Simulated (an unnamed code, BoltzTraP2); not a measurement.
## Strain and the band edges of LiCuI2 (invented, CuAu-ordered zincblende type)

Wanted: volume and shear deformation potentials of LiCuI2 (invented, CuAu-ordered zincblende type), with elastic constants from the same runs. The cell was relaxed beforehand at this level; its volume lies 11.6 % under that of the starting entry.

Main program and level: unnamed code; DFT PBEsol, scalar-relativistic, plane waves, PAW.

### Step 1. The structure

Symmetry: P-4m2, No. 115, tetragonal system. Conventional cell: a = 4.296 Å, b = 4.296 Å, c = 6.202 Å, α = 90.00°, β = 90.00°, γ = 90.00°. Li has 4 I at 2.71 Å nearest. Nearest to Cu lie 4 I at 2.59 Å. Nearest to I lie 2 Cu at 2.59 Å and 2 Li at 2.71 Å. Farther neighbours and most contacts between anions are not listed.

### Step 2. Tight relaxation

The runs that follow take small differences, which need a base closer to rest than an ordinary relaxation gives.

Contents of input.yaml:

```yaml
crystal:
  lattice:
    - [4.2960791912, 0.0, 0.0]
    - [0.0, 4.2960791912, 0.0]
    - [0.0, 0.0, 6.2017122108]
  atoms:
    - { symbol: Li, position: [0.0, 0.0, 0.0] }
    - { symbol: Cu, position: [0.5, 0.5, 0.5] }
    - { symbol: I, position: [0.0, 0.5, 0.2673834275] }
    - { symbol: I, position: [0.5, 0.0, 0.7326165725] }
kpoints:
  mp_grid: { grid: [6, 6, 6] }
hamiltonian:
  xc: pbesol
scf:
  occupations: { method: fixed }
output:
  forces: true
  stress: true
  eigenvalues: true
relax:
  adjacent_minimum: "off"
  f_tol: 0.001
  max_steps: 60
  cell: { stress_tol: 0.01 }
```

Command:

```bash
$ dft run input.yaml --threads 2 --pin off --max-ram 5120MiB --backend cpu --events-out ev --progress --plain --runs-dir out
```

Numbers of over 12 decimals in the logs are rounded to 6 here.

Log:

```text
Engine: dft, x86_64-unknown-linux-gnu
Pseudopotentials: kind: paw
Pseudopotential: Li, paw, valence charge 3, recommended cutoff 420 eV (normal), Li.paw
Pseudopotential: Cu, paw, valence charge 19, recommended cutoff 420 eV (normal), Cu.paw
Pseudopotential: I, paw, valence charge 17, recommended cutoff 420 eV (normal), I.paw
Functional definition: PBEsol
  exchange = pbesol_x
[...]
F+E_penalty+E_count = -21658.93114562 eV   max|allowed force component| = 2.626e-4 eV/Å   (the final SCF, on the basis selected at the relaxed cell)
  cell:  # Å, volume = 114.6126 Å³
    - [4.297100, 0, 0]
    - [0, 4.297100, 0]
    - [0, 0, 6.206993]
  atoms:
    - { symbol: Li, position: [0, 0, 0] }
    - { symbol: Cu, position: [0.5, 0.5, 0.5] }
    - { symbol: I, position: [0, 0.5, 0.267488] }
    - { symbol: I, position: [0.5, 0, 0.732512] }
[key lines of the parts left out:]
SCF converged after 7 iterations
Free energy (F): -21658.931146 eV
Fermi energy:    5.880223 eV
P = ⅓ Tr σ = -0.0011 GPa (-0.011 kbar)
```

The job ended after 20 s (2 threads of Intel Xeon Platinum 8559C (Emerald Rapids), shared host; peak memory 0.49 GiB).

Little changed from the start: no atom moved by 0.005 Å and no cell edge by 0.1 %.

This step gave:

| Quantity | Value |
| --- | --- |
| free energy | -21658.9311 eV |
| pressure | -0.001053 GPa |
| energy per atom | -5414.7328 eV |
| volume per atom | 28.65 Å³ |
| VBM k | 0, 0, 0 |
| CBM k | 0, 0, 0 |
| gap on the ground-state mesh | 2.082 eV |
| direct gap on the ground-state mesh | 2.082 eV |

### Step 3. Curvature at the band edges

The curvature is taken from levels at small steps around each extremum, in 13 directions and at two step lengths.

Contents of input.yaml:

```yaml
crystal:
  lattice:
    - [4.2971001835, 0.0, 0.0]
    - [0.0, 4.2971001835, 0.0]
    - [0.0, 0.0, 6.2069930768]
  atoms:
    - { symbol: Li, position: [0.0, 0.0, 0.0] }
    - { symbol: Cu, position: [0.5, 0.5, 0.5] }
    - { symbol: I, position: [0.0, 0.5, 0.2674876855] }
    - { symbol: I, position: [0.5, 0.0, 0.7325123145] }
kpoints:
  mp_grid: { grid: [6, 6, 6] }
hamiltonian:
  xc: pbesol
scf:
  occupations: { method: gaussian, width: 0.01 }
  n_extra_bands: 10
output:
  eigenvalues: true
  eigenstates:
    kpoints:
      - [0.0, 0.0, 0.0]
      - [0.005471238, 0.0, 0.0]
      - [0.0, 0.005471238, 0.0]
      - [0.0, 0.0, 0.007902989]
      - [0.003868749, 0.003868749, 0.0]
      - [0.003868749, -0.003868749, 0.0]
      - [0.003868749, 0.0, 0.005588257]
      - [0.003868749, 0.0, -0.005588257]
      [... 204 more points cut here ...]
checkpoint:
  read: start.run
  write: ck
  compress: false
  write_wavefunctions: false
  write_every: 100000
```

Log:

```text
Warning: checkpoint.read: basis.xc_grid differs: saved 2, current 1 (points along each axis for each point of the dense box; where the key is left out runs that use forces, runs that use the stress, dielectric runs by a finite field, finite-displacement phonons, runs of phonons.displacement_patterns under a GGA or a meta-GGA, phonons by method: dfpt, dielectric runs by the response, runs on support functions, runs on [...]
[...]
--- Band table (eV; the first three rows and the last of 40) ---
  k-point 0: bands = [... 24 lower, 4.5523, 5.8250, 5.8802, 5.8802, 7.9617, 8.8383, 10.0281, 11.2273, ... 6 higher]
  k-point 1: bands = [... 24 lower, 4.5552, 5.6543, 5.8122, 5.8122, 8.3360, 8.9642, 10.0461, 11.1659, ... 6 higher]
  k-point 2: bands = [... 24 lower, 4.5592, 5.4253, 5.6785, 5.6785, 9.0382, 9.3066, 9.9768, 11.1836, ... 6 higher]
  k-point 39: bands = [... 24 lower, 4.5108, 4.5108, 4.6870, 4.8874, 10.5845, 10.5845, 11.0792, 12.1131, ... 6 higher]
[key lines of the parts left out:]
SCF converged after 3 iterations
Free energy (F): -21658.931156 eV
Fermi energy:    6.921002 eV
```

Elapsed: 19 s, on 2 threads; peak memory 0.74 GiB.

This step gave:

```
free energy                     : -21658.9312 eV
gap                             : 2.082 eV
least direct gap at the extrema : 2.082 eV
```

Principal masses from central differences at 0.008 and 0.03 1/Å; none where several bands meet, where no mass tensor could be fitted or where the gap at the point is too small for a parabola. Band extrema:

| band | point | k1 | k2 | k3 | valleys in the zone | degeneracy | E - E_VBM (eV) | direct gap there (eV) | m1 (m_e) | m2 (m_e) | m3 (m_e) | DOS mass of one valley (m_e) | conductivity mass (m_e) | non-parabolicity (1/eV) |
| --- | --- | --- | --- | --- | --- | --- | --- | --- | --- | --- | --- | --- | --- | --- |
| conduction | Γ | 0 | 0 | 0 | 1 | 1 | 2.082 | 2.082 | 0.223 | 0.223 | 0.25 | 0.232 | 0.231 | - |
| conduction | R | 0 | -0.5 | -0.5 | 2 | 1 | 2.572 | 2.91 | 0.207 | 0.325 | 0.624 | 0.348 | 0.316 | - |
| conduction | M | -0.5 | -0.5 | 0 | 1 | 2 | 2.959 | 4.001 | - | - | - | - | - | - |
| valence | Γ | 0 | 0 | 0 | 1 | 2 | 0 | 2.082 | - | - | - | - | - | - |

The refined gap is 2.082 eV, within a few meV of the value on the ground-state mesh. Spin–orbit coupling is left out, and with these heavy atoms it can move the edges and change the masses.

### Step 4. Strained cell: uniform, +0.5 %

Uniform scaling of the cell gives the volume potentials and the stiffness against it.

The cell differs from the one that the last finished run ended in (a 4.297 → 4.319 Å, b 4.297 → 4.319 Å, c 6.207 → 6.238 Å).

Contents of input.yaml:

```yaml
crystal:
  lattice:
    - [4.3185856845, 0.0, 0.0]
    - [0.0, 4.3185856845, 0.0]
    - [0.0, 0.0, 6.2380280422]
  atoms:
    - { symbol: Li, position: [0.0, 0.0, 0.0] }
    - { symbol: Cu, position: [0.5, 0.5, 0.5] }
    - { symbol: I, position: [0.0, 0.5, 0.2674876855] }
    - { symbol: I, position: [0.5, 0.0, 0.7325123145] }
kpoints:
  mp_grid: { grid: [6, 6, 4] }
hamiltonian:
  xc: pbesol
scf:
  occupations: { method: gaussian, width: 0.01 }
  n_extra_bands: 8
output:
  forces: true
  stress: true
  eigenvalues: true
  eigenstates:
    kpoints: [[0.0, 0.0, 0.0], [0.0, 0.5, 0.5], [0.5, 0.0, 0.5], [0.0, 0.0, 0.0]]
  write_potential: true
  volumetric_format: npy
relax:
  adjacent_minimum: "off"
  f_tol: 0.002
  max_steps: 30
```

Log:

```text
[...]
k-point 29: bands = [... 24 lower, 4.3811, 4.3811, 4.5606, 4.7511, 10.4136, 10.4136, 10.8763, 11.9199, ... 4 higher]
--- Relaxed structure (4 steps of the walk, 4 accepted, 0 SCFs on fresh bases) ---
  F+E_penalty+E_count = -21658.92899523 eV   max|allowed force component| = 1.714e-4 eV/Å
  atoms:
    - { symbol: Li, position: [0, 0.0, 0.0] }
    - { symbol: Cu, position: [0.5, 0.5, 0.5] }
    - { symbol: I, position: [0, 0.5, 0.268746] }
    - { symbol: I, position: [0.5, 0.0, 0.731254] }
[key lines of the parts left out:]
SCF converged after 2 iterations
Free energy (F): -21658.928995 eV
Fermi energy:    6.737598 eV
P = ⅓ Tr σ = -0.3848 GPa (-3.848 kbar)
```

Run time: 13 s. Hardware: 2 threads; peak memory 0.5 GiB; 25 s of CPU time.

Relaxation path:

| step | energy less that of the first step (eV) | largest force component (eV/Å) |
| --- | --- | --- |
| 1 | 0.0000 | 0.0435 |
| 2 | -0.0002 | 0.0277 |
| 3 | -0.0003 | 0.0002 |
| 4 | -0.0003 | 0.0002 |

The run keeps the 8 symmetry operations that it works with, so distortions that break them were not tested.

The relaxed structure:

```
Li Cu I
1.0
     4.31859    0.00000    0.00000
     0.00000    4.31859    0.00000
     0.00000    0.00000    6.23803
Li Cu I
1 1 2
Direct
  0.00000 0.00000 0.00000
  0.50000 0.50000 0.50000
  0.00000 0.50000 0.26875
  0.50000 0.00000 0.73125
```

From the run's Fermi level; bands 1 to 28 are filled. Levels at the listed points:

| k1 | k2 | k3 | band 26 (eV) | band 27 (eV) | band 28 (eV) | band 29 (eV) | band 30 (eV) | band 31 (eV) |
| --- | --- | --- | --- | --- | --- | --- | --- | --- |
| 0 | 0 | 0 | -1.071 | -1.023 | -1.023 | 1.023 | 1.953 | 3.11 |
| 0 | 0.5 | 0.5 | -1.886 | -1.37 | -1.352 | 1.534 | 3.25 | 4.579 |
| 0.5 | 0 | 0.5 | -1.886 | -1.37 | -1.352 | 1.534 | 3.25 | 4.579 |
| 0 | 0 | 0 | -1.071 | -1.023 | -1.023 | 1.023 | 1.953 | 3.11 |

The pressure is -0.38 GPa.

First to last step the energy falls by 0.000 eV; the largest move, 0.008 Å, is that of I4 and 1 other atom alike.

### Step 5. Strained cell: uniform, -0.5 %

The same strain reversed: the difference of the two runs gives the linear term.

The cell differs from the one that the last finished run ended in (a 4.319 → 4.276 Å, b 4.319 → 4.276 Å, c 6.238 → 6.176 Å).

input.yaml: that of step 4 with these lines changed.

```diff
@@ -2,5 +2,5 @@
   lattice:
-    - [4.3185856845, 0.0, 0.0]
-    - [0.0, 4.3185856845, 0.0]
-    - [0.0, 0.0, 6.2380280422]
+    - [4.2756146826, 0.0, 0.0]
+    - [0.0, 4.2756146826, 0.0]
+    - [0.0, 0.0, 6.1759581115]
   atoms:
```

Log:

```text
[...]
Crystal: 4 atoms, lattice volume = 112.902 Å³
Basis set: ecut = 420 eV, 2197 PW (Γ), exchange–correlation on 60×60×90 points (8 copies of the dense FFT grid, shifted against one another)
Bands: 36, of which v1, the nominal top of the filled ones, is band 28 counted from 1 (27 counted from 0)
Symmetry: 8 space group operations
[...]
k-point 29: bands = [... 24 lower, 4.6429, 4.6429, 4.8160, 5.0265, 10.7594, 10.7594, 11.2873, 12.3099, ... 4 higher]
--- Relaxed structure (4 steps of the walk, 4 accepted, 0 SCFs on fresh bases) ---
  F+E_penalty+E_count = -21658.92893261 eV   max|allowed force component| = 6.879e-5 eV/Å
  atoms:
    - { symbol: Li, position: [0, 0.0, 0.0] }
    - { symbol: Cu, position: [0.5, 0.5, 0.5] }
    - { symbol: I, position: [0, 0.5, 0.266258] }
    - { symbol: I, position: [0.5, 0.0, 0.733742] }
[key lines of the parts left out:]
SCF converged after 2 iterations
Free energy (F): -21658.928933 eV
Fermi energy:    7.108757 eV
P = ⅓ Tr σ = 0.4145 GPa (4.145 kbar)
```

It took 12 s on 2 threads; peak memory 0.51 GiB; 24 s of CPU time.

Step by step:

| step | energy less that of the first step (eV) | largest force component (eV/Å) |
| --- | --- | --- |
| 1 | 0.0000 | 0.0462 |
| 2 | -0.0002 | 0.0261 |
| 3 | -0.0004 | 0.0000 |
| 4 | -0.0004 | 0.0001 |

Forces are held to the 8 operations that the run works with; a distortion that breaks them can't arise in this run.

The relaxed structure:

```xyz
4
Lattice="4.2756 0.0000 0.0000 0.0000 4.2756 0.0000 0.0000 0.0000 6.1760" Properties=species:S:1:pos:R:3 pbc="T T T"
Li    0.0000    0.0000    0.0000
Cu    2.1378    2.1378    3.0880
I     0.0000    2.1378    1.6444
I     2.1378    0.0000    4.5316
```

From the run's Fermi level; bands 1 to 28 are filled. Levels at the listed points:

| k1 | k2 | k3 | band 26 (eV) | band 27 (eV) | band 28 (eV) | band 29 (eV) | band 30 (eV) | band 31 (eV) |
| --- | --- | --- | --- | --- | --- | --- | --- | --- |
| 0 | 0 | 0 | -1.122 | -1.059 | -1.059 | 1.059 | 1.881 | 3.103 |
| 0 | 0.5 | 0.5 | -1.956 | -1.441 | -1.406 | 1.528 | 3.271 | 4.573 |
| 0.5 | 0 | 0.5 | -1.956 | -1.441 | -1.406 | 1.528 | 3.271 | 4.573 |
| 0 | 0 | 0 | -1.122 | -1.059 | -1.059 | 1.059 | 1.881 | 3.103 |

The pressure is 0.41 GPa.

### Step 6. Strained cell: along x, +0.5 %

A stretch along x gives the potentials and stresses for that axis.

The cell differs from the one that the last finished run ended in (a 4.276 → 4.319 Å, b 4.276 → 4.297 Å, c 6.176 → 6.207 Å).

input.yaml: that of step 5 with these lines changed.

```diff
@@ -2,5 +2,5 @@
   lattice:
-    - [4.2756146826, 0.0, 0.0]
-    - [0.0, 4.2756146826, 0.0]
-    - [0.0, 0.0, 6.1759581115]
+    - [4.3185856845, 0.0, 0.0]
+    - [0.0, 4.2971001835, 0.0]
+    - [0.0, 0.0, 6.2069930768]
   atoms:
```

Log:

```text
[...]
Crystal: 4 atoms, lattice volume = 115.186 Å³
Basis set: ecut = 420 eV, 2221 PW (Γ), exchange–correlation on 60×60×90 points (8 copies of the dense FFT grid, shifted against one another)
Bands: 36, of which v1, the nominal top of the filled ones, is band 28 counted from 1 (27 counted from 0)
Symmetry: 4 space group operations
[...]
k-point 47: bands = [... 24 lower, 4.4622, 4.4699, 4.6450, 4.8421, 10.5306, 10.5414, 11.0205, 12.0617, ... 4 higher]
--- Relaxed structure (4 steps of the walk, 4 accepted, 0 SCFs on fresh bases) ---
  F+E_penalty+E_count = -21658.93069178 eV   max|allowed force component| = 2.173e-4 eV/Å
  atoms:
    - { symbol: Li, position: [0, 0, -0.000470348] }
    - { symbol: Cu, position: [0.5, 0.500000, 0.499467] }
    - { symbol: I, position: [0, 0.500000, 0.268368] }
    - { symbol: I, position: [0.5, 0, 0.732635] }
[key lines of the parts left out:]
SCF converged after 5 iterations
Free energy (F): -21658.930692 eV
Fermi energy:    6.860150 eV
P = ⅓ Tr σ = -0.1344 GPa (-1.344 kbar)
```

It took 18 s on 2 threads; peak memory 0.52 GiB.

Relaxation path:

| step | energy less that of the first step (eV) | largest force component (eV/Å) |
| --- | --- | --- |
| 1 | 0.0000 | 0.0286 |
| 2 | -0.0001 | 0.0122 |
| 3 | -0.0001 | 0.0065 |
| 4 | -0.0001 | 0.0002 |

The run keeps the 4 symmetry operations that it works with, so distortions that break them were not tested.

Final coordinates:

```
Li Cu I
1.0
     4.31859    0.00000    0.00000
     0.00000    4.29710    0.00000
     0.00000    0.00000    6.20699
Li Cu I
1 1 2
Direct
  0.00000 0.00000 0.99953
  0.50000 0.50000 0.49947
  0.00000 0.50000 0.26837
  0.50000 0.00000 0.73264
```

From the run's Fermi level; bands 1 to 28 are filled. Levels at the listed points:

| k1 | k2 | k3 | band 26 (eV) | band 27 (eV) | band 28 (eV) | band 29 (eV) | band 30 (eV) | band 31 (eV) |
| --- | --- | --- | --- | --- | --- | --- | --- | --- |
| 0 | 0 | 0 | -1.086 | -1.044 | -1.031 | 1.031 | 1.922 | 3.1 |
| 0 | 0.5 | 0.5 | -1.906 | -1.388 | -1.382 | 1.516 | 3.253 | 4.575 |
| 0.5 | 0 | 0.5 | -1.916 | -1.392 | -1.365 | 1.546 | 3.263 | 4.596 |
| 0 | 0 | 0 | -1.086 | -1.044 | -1.031 | 1.031 | 1.922 | 3.1 |

First to last step the energy falls by 0.000 eV; the largest move, 0.005 Å, is that of I3.

### Step 7. Strained cell: along x, -0.5 %

The same strain reversed: the difference of the two runs gives the linear term.

The cell differs from the one that the last finished run ended in (a 4.319 → 4.276 Å).

input.yaml: that of step 6 with these lines changed.

```diff
@@ -2,3 +2,3 @@
   lattice:
-    - [4.3185856845, 0.0, 0.0]
+    - [4.2756146826, 0.0, 0.0]
     - [0.0, 4.2971001835, 0.0]
```

Log:

```text
[...]
Crystal: 4 atoms, lattice volume = 114.039 Å³
Basis set: ecut = 420 eV, 2213 PW (Γ), exchange–correlation on 60×60×90 points (8 copies of the dense FFT grid, shifted against one another)
Bands: 36, of which v1, the nominal top of the filled ones, is band 28 counted from 1 (27 counted from 0)
Symmetry: 4 space group operations
[...]
k-point 47: bands = [... 24 lower, 4.5519, 4.5599, 4.7297, 4.9331, 10.6280, 10.6390, 11.1385, 12.1606, ... 4 higher]
--- Relaxed structure (4 steps of the walk, 4 accepted, 0 SCFs on fresh bases) ---
  F+E_penalty+E_count = -21658.93070554 eV   max|allowed force component| = 1.036e-3 eV/Å
  atoms:
    - { symbol: Li, position: [0.0, 0.0, 0.00047518] }
    - { symbol: Cu, position: [0.5, 0.5, 0.500548] }
    - { symbol: I, position: [0.0, 0.5, 0.266631] }
    - { symbol: I, position: [0.5, 0.0, 0.732346] }
[key lines of the parts left out:]
SCF converged after 5 iterations
Free energy (F): -21658.930706 eV
Fermi energy:    6.988558 eV
P = ⅓ Tr σ = 0.1379 GPa (1.379 kbar)
```

It took 18 s on 2 threads; peak memory 0.54 GiB; 35 s of CPU time.

Relaxation path:

| step | energy less that of the first step (eV) | largest force component (eV/Å) |
| --- | --- | --- |
| 1 | 0.0000 | 0.0298 |
| 2 | -0.0001 | 0.0133 |
| 3 | -0.0001 | 0.0066 |
| 4 | -0.0001 | 0.0010 |

Forces are held to the 4 operations that the run works with; a distortion that breaks them can't arise in this run.

The relaxed structure:

```xyz
4
Lattice="4.2756 0.0000 0.0000 0.0000 4.2971 0.0000 0.0000 0.0000 6.2070" Properties=species:S:1:pos:R:3 pbc="T T T"
Li    0.0000    0.0000    0.0029
Cu    2.1378    2.1486    3.1069
I     0.0000    2.1486    1.6550
I     2.1378    0.0000    4.5457
```

From the run's Fermi level; bands 1 to 28 are filled. Levels at the listed points:

| k1 | k2 | k3 | band 26 (eV) | band 27 (eV) | band 28 (eV) | band 29 (eV) | band 30 (eV) | band 31 (eV) |
| --- | --- | --- | --- | --- | --- | --- | --- | --- |
| 0 | 0 | 0 | -1.112 | -1.056 | -1.044 | 1.044 | 1.906 | 3.109 |
| 0 | 0.5 | 0.5 | -1.941 | -1.429 | -1.381 | 1.541 | 3.262 | 4.572 |
| 0.5 | 0 | 0.5 | -1.931 | -1.424 | -1.399 | 1.511 | 3.252 | 4.551 |
| 0 | 0 | 0 | -1.112 | -1.056 | -1.044 | 1.044 | 1.906 | 3.109 |

[end of part 1 of 2]

[Launcher and loader lines and one remark on files are left out of these logs.]

[Logs are printed without paths, hosts, clocks, repeated set-up lines and the standing remarks that a program may print on its own settings, such as how far it seeks lower states.]

[Hosts, paths, dates, database ids (printed as entryN), source tags and the programs' standing remarks are cut or masked in the printed files.]
